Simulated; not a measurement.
# From PBE to G0W0: PtS2 (1T monolayer), part 2 of 2

Aim: the quasiparticle gap of PtS2 (1T monolayer), starting from PBE.

PBE, then G0W0 on it, plane waves, PAW. Known limits of the many-body steps: finite bands, screening cutoff and k mesh; no spin-orbit coupling in G0W0; no spin polarisation.

So far. Step 3 (Bands along the symmetry lines): Over mesh and path the gap is 1.819 eV, from k = (0.150, 0.000, 0.000) to k = (0.250, 0.000, 0.000). The least direct gap found is 1.939 eV, at k = (0.200, 0.000, 0.000). On the 6×6×1 mesh alone the same run gives 2.081 eV, so that mesh misses an edge of PBE: 2.081 − 1.819 = +0.262 eV. The program's warnings for this run: xc potential rough in thin density.

## 4. The quasiparticle correction

G0W0 replaces the xc potential by a self-energy built once from the orbitals of the start. Levels are corrected in the window of bands that the input names, at points of the mesh.

This step: G0W0 on PBE, plane waves, PAW; PAW set soft_1.

input.yaml reads:

```yaml
crystal:
  lattice:
    - [3.5414836412, 0.0, 0.0]
    - [-1.7707418206, 3.0670148003, 0.0]
    - [0.0, 0.0, 28.2]
  atoms:
    - { symbol: Pt, position: [0.0, 0.0, 0.5] }
    - { symbol: S, position: [0.3333333333, 0.6666666667, 0.5440355586] }
    - { symbol: S, position: [0.6666666667, 0.3333333333, 0.4559644414] }
  periodic: [true, true, false]
kpoints:
  mp_grid: { grid: [6, 6, 1] }
hamiltonian:
  xc: pbe
  pseudopotentials: { kind: paw, paw: { folder: soft_1 } }
scf:
  occupations: { method: fixed }
  convergence: { dr2_threshold: 1.0e-10 }
gw:
  n_empty_bands: 451
  ecut_chi: 75.0
  qp_bands: [v2, c2]
  qp_kpoints: band_edges
  screening: { model: contour_deformation }
```

Launch:

```
dft run input.yaml --threads 4 --pin off --max-ram 17510MiB --backend cpu --events-out ev --progress --plain --runs-dir out
```

Numbers of over 12 decimals in the logs are rounded to 6 here.

What it wrote:

```text
[...]
Crystal: 3 atoms, lattice volume = 306.302 Å³
Basis set: ecut = 420 eV, 5945 PW (Γ)
Bands: 19, of which v1, the nominal top of the filled ones, is band 15 counted from 1 (14 counted from 0)
Symmetry: 12 space group operations
[...]
k-points: 7 of 36
[...]
SCF iter   1: F=—  HF=-14331.269527 eV  |F-HF|=—  |Δ(HF+E_count)|=         —  Δρ=4.34e-2  dr2=7.02e0  ethr=3.10e-3  ⟨swp⟩=7.4  Hψ=866  notcnv=0  defer=13
[...]
SCF iter  11: F=-14329.938232 eV  HF=-14329.938232 eV  |F-HF|=7.28e-12  |Δ(HF+E_count)|=  3.71e-10  Δρ=8.96e-8  dr2=4.47e-11  ethr=1.00e-12  ⟨swp⟩=16.6  Hψ=1248  notcnv=0
SCF 1 converged in 11 iterations: F = -14329.938232 eV  dr2 = 4.47e-11
[...]
G₀W₀ screening: q 1/7
[... further progress lines ...]
SCF converged after 11 iterations
Free energy (F): -14329.938232 eV
[...]
Internal energy: -14329.938232 eV  (E = F + TS)
E sigma→0 (E₀):  -14329.938232 eV
Fermi energy:    -6.361809 eV
[...]
--- Band table (eV; the first three rows and the last of 7) ---
  k-point 0: bands = [... 11 lower, -7.1736, -7.0592, -6.5914, -6.5914, -3.1066, -3.1066, -0.9152, -0.5577]
  k-point 1: bands = [... 11 lower, -8.0823, -6.6554, -6.5233, -6.3691, -4.2808, -3.4440, -0.2270, -0.0345]
  k-point 2: bands = [... 11 lower, -8.4689, -7.5309, -7.1639, -6.7909, -4.1524, -3.4843, -0.6169, 1.0073]
  k-point 6: bands = [... 11 lower, -8.8130, -8.6499, -7.0465, -7.0465, -4.1750, -4.1750, 0.5215, 2.6079]
--- G₀W₀: contour deformation, 7 samples at zero and on the imaginary axis and 1 off it, 36 q-points, 451 empty bands' worth ---
  eigenvalues of the whole cell's RPA ε∞ on this k-mesh (on a slab, of 1 + 4πα/V) = 1.1518, 3.4460, 3.4460; static W/v taken at q = 0 is 0.505474
  bands read: the sum over 466 bands ends inside a degenerate multiplet in 1 slot, whose members it reads at an even weight; the widest, k=0: bands 466 to 467 (counted from 1) at 1/2 each
  gw.qp_kpoints: band_edges: 6 of 7 stored k-points solved, in 1 pass; an edge of the gap read off the rows below is read off those points alone
    valence top: of the k-points left out ik 3 came nearest to being solved in a further pass, in band 15 (counted from 1, as in the quasiparticle table): it holds the edge there only if its correction is more favourable than any solved in that band by at least 1.365 eV; those differ by 0.074 eV
    conduction bottom: of the k-points left out ik 3 came nearest to being solved in a further pass, in band 16 (counted from 1, as in the quasiparticle table): it holds the edge there only if its correction is more favourable than any solved in that band by at least 0.813 eV; those differ by 0.061 eV
    ik  band        ε_KS         Σx   Σc(E_QP)       V_xc       Z   E_QP_lin       E_QP  E_QP is
     0    14     -6.5914   -18.2854     1.6020   -16.3569  0.7147    -6.9213    -6.9180  root
     0    15     -6.5914   -18.2854     1.6020   -16.3569  0.7147    -6.9213    -6.9180  root
     0    16     -3.1066   -16.8649    -3.2335   -20.8220  0.6950    -2.3502    -2.3830  root
     0    17     -3.1066   -16.8649    -3.2335   -20.8220  0.6950    -2.3502    -2.3830  root
     1    14     -6.5233   -20.3636     1.9993   -18.0281  0.7172    -6.8630    -6.8594  root
     1    15     -6.3691   -23.1560     2.6825   -20.0957  0.7146    -6.7515    -6.7468  root
     1    16     -4.2808   -16.2214    -2.7753   -19.6590  0.7282    -3.6044    -3.6185  root
     1    17     -3.4440   -16.3573    -3.2174   -20.3067  0.7044    -2.6866    -2.7119  root
     2    14     -7.1639   -22.7216     2.7253   -19.6272  0.7099    -7.5382    -7.5331  root
     2    15     -6.7909   -22.1953     2.7747   -19.0203  0.7038    -7.1972    -7.1911  root
     2    16     -4.1524   -16.7612    -2.9056   -20.3411  0.7225    -3.4625    -3.4781  root
     2    17     -3.4843   -16.3585    -3.2956   -20.3912  0.7026    -2.7215    -2.7472  root
     4    14     -6.8138   -24.6060     3.1615   -21.0582  0.7067    -7.2057    -7.2001  root
     4    15     -6.3618   -20.7628     2.2436   -18.1412  0.7134    -6.7444    -6.7398  root
     4    16     -4.2518   -15.3777    -2.9567   -19.0023  0.7246    -3.5690    -3.5839  root
     4    17     -4.1371   -16.5749    -3.0447   -20.3238  0.7220    -3.4155    -3.4328  root
     5    14     -7.6211   -22.7148     3.2177   -19.0917  0.6867    -8.0351    -8.0266  root
     5    15     -6.7930   -23.4598     2.8950   -20.1803  0.7086    -7.1829    -7.1776  root
     5    16     -4.1828   -15.9901    -2.9498   -19.6141  0.7216    -3.4929    -3.5086  root
     5    17     -3.6557   -17.1427    -3.3831   -21.2638  0.7067    -2.8936    -2.9178  root
     6    14     -7.0465   -25.6496     3.4836   -21.7720  0.7029    -7.4466    -7.4405  root
     6    15     -7.0465   -25.6496     3.4836   -21.7720  0.7029    -7.4466    -7.4405  root
     6    16     -4.1750   -16.2100    -3.1321   -20.0417  0.7195    -3.4579    -3.4754  root
     6    17     -4.1750   -16.2100    -3.1321   -20.0417  0.7195    -3.4579    -3.4754  root
```

Run time: 1.9 min. Hardware: 4 threads of Arm Neoverse V1, shared host; peak memory 2.5 GiB.

This step gave:

```
bands summed                                    : 466
plane waves in the screening matrix             : 477
q-points in the mesh                            : 36
G0W0 gap over the corrected points              : 3.121 eV
k of the valence top                            : 0.1667, 0.1667, 0
k of the conduction bottom                      : 0, 0.1667, 0
starting gap on the mesh                        : 2.081 eV
Z at the valence top                            : 0.7134
Z at the conduction bottom                      : 0.7282
least direct G0W0 gap over the corrected points : 3.128 eV
```

Over 6 of 7 irreducible mesh points the G0W0 gap is 3.121 eV, from k = (0.167, 0.167, 0.000) to k = (0.000, 0.167, 0.000). The PBE gap of this run on the mesh is 2.081 eV. The two states that bound the G0W0 gap lie that far apart at the start, so the correction of the gap is 3.121 − 2.081 = +1.040 eV.

Labels follow the order of the start: v1 is the top filled band, c1 the lowest empty one; levels that stay degenerate share a row, the window can cut a multiplet, doubted levels are not marked in this list, bands outside the window were not corrected, and the list may be a part of the corrected levels. Levels before and after the correction, in eV, zero at the valence-band top of each column:

```csv
,conduction bottom,valence top
Kohn-Sham,2.08,0.00
G0W0,3.12,0.00
```

```csv
,level,occupation,energy (eV)
Kohn-Sham,(0 0.167 0) v2,2,-0.161
Kohn-Sham,(0 0.167 0) v1,2,-0.007
Kohn-Sham,(0 0.167 0) c1,0,2.081
Kohn-Sham,(0 0.167 0) c2,0,2.918
Kohn-Sham,(0.167 0.167 0) v2,2,-0.452
Kohn-Sham,(0.167 0.167 0) v1,2,0.000
Kohn-Sham,(0.167 0.167 0) c1,0,2.110
Kohn-Sham,(0.167 0.167 0) c2,0,2.225
G0W0,(0 0.167 0) v2,2,-0.120
G0W0,(0 0.167 0) v1,2,-0.007
G0W0,(0 0.167 0) c1,0,3.121
G0W0,(0 0.167 0) c2,0,4.028
G0W0,(0.167 0.167 0) v2,2,-0.460
G0W0,(0.167 0.167 0) v1,2,0.000
G0W0,(0.167 0.167 0) c1,0,3.156
G0W0,(0.167 0.167 0) c2,0,3.307
```

The parts of the quasiparticle energy for the two states that bound the G0W0 gap, in eV on the run's own scale (QP = start + Σx + Σc − Vxc, with Σc at the quasiparticle energy):

```csv
edge,k,band,start,Σx,Σc,Vxc,Z,QP
valence top,"(0.167, 0.167, 0.000)",15,−6.362,−20.763,2.244,−18.141,0.713,−6.740
conduction bottom,"(0.000, 0.167, 0.000)",16,−4.281,−16.221,−2.775,−19.659,0.728,−3.619
```

## 5. Spin-orbit coupling in PBE

This run has two-component orbitals with spin-orbit coupling.

This step: DFT, PBE with spin-orbit coupling, plane waves, PAW; PAW set soft_1.

input.yaml reads:

```yaml
crystal:
  lattice:
    - [3.5414836412, 0.0, 0.0]
    - [-1.7707418206, 3.0670148003, 0.0]
    - [0.0, 0.0, 28.2]
  atoms:
    - { symbol: Pt, position: [0.0, 0.0, 0.5] }
    - { symbol: S, position: [0.3333333333, 0.6666666667, 0.5440355586] }
    - { symbol: S, position: [0.6666666667, 0.3333333333, 0.4559644414] }
  periodic: [true, true, false]
kpoints:
  mp_grid: { grid: [6, 6, 1] }
  band_path:
    path:
      - [0.0, 0.0, 0.0]
      - [0.5, 0.0, 0.0]
      - [0.3333333333, 0.3333333333, 0.0]
      - [0.15, 0.0, 0.0]
      - [0.25, 0.0, 0.0]
      - [0.2, 0.0, 0.0]
    npoints: 1
hamiltonian:
  xc: pbe
  pseudopotentials: { kind: paw_fr, paw: { folder: soft_1 } }
scf:
  occupations: { method: fixed }
  n_extra_bands: 10
magnetization:
  noncollinear: true
  spin_orbit: true
output:
  eigenvalues: true
  forces: true
  stress: true
```

What it wrote:

```text
[...]
non-collinear run that drives no moment, with spin-orbit: no starting moment large enough to seed its density (crystal.atoms[].spin), no starting occupations that ask for one, no magnetisation constraint and no magnetic field, so the semilocal B_xc is pinned to zero
Crystal: 3 atoms, lattice volume = 306.302 Å³
Basis set: ecut = 420 eV, 5945 PW (Γ), exchange–correlation on 48×48×384 points (8 copies of the dense FFT grid, shifted against one another)
Bands: 40, of which v1, the nominal top of the filled ones, is band 30 counted from 1 (29 counted from 0)
Symmetry: 12 space group operations + 12 with time reversal
[...]
k-points: 7 of 36
Projection manifold: j_resolved (fully-relativistic pseudo-atomic orbitals)
[...]
SCF iter   1: F=—  HF=-14366.114445 eV  |F-HF|=—  |Δ(HF+E_count)|=         —  Δρ=4.46e-2  dr2=7.70e0  dr2_m=0.00e0 (ungated)  ethr=3.10e-3  |M|=0.00e0 ∫|m|=0.00e0 μB  |m|>n=0.0e0 m-floor=0.0e0 τ_xc=0.0e0  β_m=0.30  ⟨swp⟩=7.6  Hψ=798  notcnv=0  defer=42
[...]
SCF iter   8: F=-14364.640617 eV  HF=-14364.640617 eV  |F-HF|=1.05e-8  |Δ(HF+E_count)|=   1.40e-7  Δρ=4.74e-6  dr2=4.64e-8  dr2_m=0.00e0 (ungated)  ethr=3.33e-10  |M|=0.00e0 ∫|m|=0.00e0 μB  |m|>n=0.0e0 m-floor=0.0e0 τ_xc=0.0e0  ⟨swp⟩=34.6  Hψ=1851  notcnv=0
SCF 1 converged in 8 iterations: F = -14364.640617 eV  dr2 = 4.64e-8
[...]
SCF converged after 8 iterations
Magnetization: |M| = 0.0000 μB,  M = (+0.0000, +0.0000, +0.0000) μB
Absolute magnetization: 0.0000 μB (∫|m|)
  site 0: m = (+0.0000, +0.0000, +0.0000) μB, |m| = 0.0000 μB  (R = 0.99 Å)
  site 1: m = (+0.0000, +0.0000, +0.0000) μB, |m| = 0.0000 μB  (R = 0.99 Å)
  site 2: m = (+0.0000, +0.0000, +0.0000) μB, |m| = 0.0000 μB  (R = 0.99 Å)
Free energy (F): -14364.640617 eV
[...]
Internal energy: -14364.640617 eV  (E = F + TS)
E sigma→0 (E₀):  -14364.640617 eV
Fermi energy:    -6.288492 eV
[...]
--- Forces (eV/Å), atoms counted from 1 ---
  atom   1  Pt    -0.00000000     0.00000000     0.00000000
  atom   2  S     -0.00000000    -0.00000000     0.08879710
  atom   3  S      0.00000000     0.00000000    -0.08879710
  max |Σ_I F_I| component: 1.73e-18 eV/Å
--- 2D stress c σ (N/m, compression-positive) ---
        1.307137      -0.000000       0.000000
        0.000000       1.307137       0.000000
        0.000000       0.000000       0.000000
  P = ½ c Tr σ = 1.3071 N/m
--- Band table (eV; the first three rows and the last of 7) ---
  k-point 0: bands = [... 26 lower, -6.7191, -6.7191, -6.5061, -6.5061, -3.2299, -3.2299, -2.9748, -2.9748, ... 6 higher]
  k-point 1: bands = [... 26 lower, -6.5729, -6.5729, -6.2885, -6.2885, -4.2698, -4.2698, -3.4267, -3.4267, ... 6 higher]
  k-point 2: bands = [... 26 lower, -7.1582, -7.1582, -6.6969, -6.6969, -4.1309, -4.1309, -3.4677, -3.4677, ... 6 higher]
  k-point 6: bands = [... 26 lower, -7.1366, -7.1366, -6.9387, -6.9387, -4.1938, -4.1938, -4.1022, -4.1022, ... 6 higher]
  ° read free of the cell's end (the report's vacuum.weakly_bound_levels)
```

The job ended after 9.5 s (4 threads; peak memory 1.1 GiB; 36 s of CPU time).

This step gave:

| Item | Value |
| --- | --- |
| gap | 1.779 eV |
| valence top at | k = (0.150, 0.000, 0.000) |
| conduction bottom at | k = (0.250, 0.000, 0.000) |
| least direct gap | 1.860 eV |
| cell height | 28.20 Å |
| thickness between outer atoms | 2.484 Å |
| ionisation potential (top face) | 6.288 eV |
| electron affinity (top face) | 4.509 eV |

Over mesh and listed points the gap is 1.779 eV, from k = (0.150, 0.000, 0.000) to k = (0.250, 0.000, 0.000). The least direct gap found is 1.860 eV, at k = (0.200, 0.000, 0.000). On the 6×6×1 mesh alone the same run gives 2.019 eV, so that mesh misses an edge of PBE+SOC: 2.019 − 1.779 = +0.240 eV. PBE+SOC against PBE: 1.779 − 1.819 = −0.040 eV, with the same mesh, set of files (read in its fully relativistic form for the spin-orbit run) and cutoff, and both edges at the same k points. The spin-orbit run sees mesh and listed points alone, so its gap is an upper bound: the coupling can move an edge off these points, and the change over the zone, its sign included where it is small, is not known.

## 6. Side by side

Each gap is the least one over the points named; times are wall times on shared hosts, not benchmarks. A G0W0 time includes the run's own self-consistent start. Runs with listed points see these and the mesh alone, so an edge that moves elsewhere is missed. Rows marked * are further runs, not shown as steps, whose inputs differ from the G0W0 step on the same start in the columns given; solver thresholds can differ too.

```csv
level,mesh,"files, cutoff","bands summed, screening",points,gap (eV),valence top,conduction bottom,least direct gap (eV),time
PBE,6×6×1,"soft_1 PAW, 420 eV",-,mesh and path,1.819,"(0.150, 0.000, 0.000)","(0.250, 0.000, 0.000)",1.939,2.3 s
PBE+SOC,6×6×1,"soft_1 PAW, 420 eV",-,mesh and listed points,1.779,"(0.150, 0.000, 0.000)","(0.250, 0.000, 0.000)",1.860,9.5 s
G0W0@PBE*,6×6×1,"soft_1 PAW, 420 eV","197, 41 eV",6 of 7 irreducible mesh points,3.081,"(0.167, 0.167, 0.000)","(0.000, 0.167, 0.000)",3.105,25 s
G0W0@PBE,6×6×1,"soft_1 PAW, 420 eV","466, 75 eV",6 of 7 irreducible mesh points,3.121,"(0.167, 0.167, 0.000)","(0.000, 0.167, 0.000)",3.128,1.9 min
```

## 7. Summary of results

```
PBE gap over mesh and path                       : 1.819 eV, from k = (0.150, 0.000, 0.000) to k = (0.250, 0.000, 0.000)
G0W0@PBE gap over 6 of 7 irreducible mesh points : 3.121 eV, from k = (0.167, 0.167, 0.000) to k = (0.000, 0.167, 0.000)
PBE+SOC gap over mesh and listed points          : 1.779 eV
GW settings                                      : 6×6×1 mesh, 451 empty bands, screening to 75 eV, PAW set soft_1 files
known limits                                     : finite bands, screening cutoff and k mesh; no spin-orbit coupling in G0W0; no spin polarisation
```

Over 6 of 7 irreducible mesh points the G0W0 gap is 3.121 eV, from k = (0.167, 0.167, 0.000) to k = (0.000, 0.167, 0.000). The PBE gap of this run on the mesh is 2.081 eV. The two states that bound the G0W0 gap lie that far apart at the start, so the correction of the gap is 3.121 − 2.081 = +1.040 eV. The valence state moves by −6.740 − (−6.362) = −0.378 eV and the conduction state by −3.619 − (−4.281) = +0.662 eV, on the run's own scale; with 197 bands the edge states move by −0.096 and +0.904 eV, so the split between the edges depends on the bands and cutoff. Over mesh and path, PBE puts the valence top at k = (0.150, 0.000, 0.000) and conduction bottom at k = (0.250, 0.000, 0.000), where no G0W0 correction was computed. The G0W0 gap over the whole zone is therefore not known from this run; at its settings it can only be equal to or under the 3.121 eV found, and no correction is carried over from another point. For the start itself the gap is 1.819 eV over mesh and path and 2.081 eV on the mesh of the G0W0 run. From 197 bands and 41 eV to 466 bands and 75 eV the gap moves by 3.121 − 3.081 = +0.040 eV; bands and screening cutoff rise together, so their parts are not told apart. Two runs can't test a law of convergence, so the limit is not known. PBE+SOC against PBE: 1.779 − 1.819 = −0.040 eV, with the same mesh, set of files (read in its fully relativistic form for the spin-orbit run) and cutoff, and both edges at the same k points. The spin-orbit run sees mesh and listed points alone, so its gap is an upper bound: the coupling can move an edge off these points, and the change over the zone, its sign included where it is small, is not known. What spin-orbit coupling does to the G0W0 levels was not computed, so no sum with the G0W0 gap is formed. The G0W0 runs are scalar-relativistic. The runs have no spin polarisation, and the cell holds Pt; whether a magnetic state lies lower is not shown here. Where d states form a band edge, one-shot GW is known to depend on its start; the orbital character of the edges was not analysed here. No pair of G0W0 runs that differ in the mesh alone is shown (6×6×1 is a supercell whose nearest images lie 21 Å apart), so the error from the mesh is not known here. G0W0 is shown with one set of atomic data (soft_1 PAW), so the error from the files is not known here.

[Paths, hosts, dates, memory and timing lines, banners, echoed tables and standing remarks are left out of the program output.]

[Logs are printed without paths, hosts, clocks, repeated set-up lines and the standing remarks that a program may print on its own settings, such as how far it seeks lower states.]

[Runs of the session that timed out or met a known fault of the program may be left out.]

[Cells called generated may have been cut or substituted from an entry of the Crystallography Open Database or the Materials Project.]

[Hosts, paths, dates, database ids (printed as entryN), source tags and the programs' standing remarks are cut or masked in the printed files.]
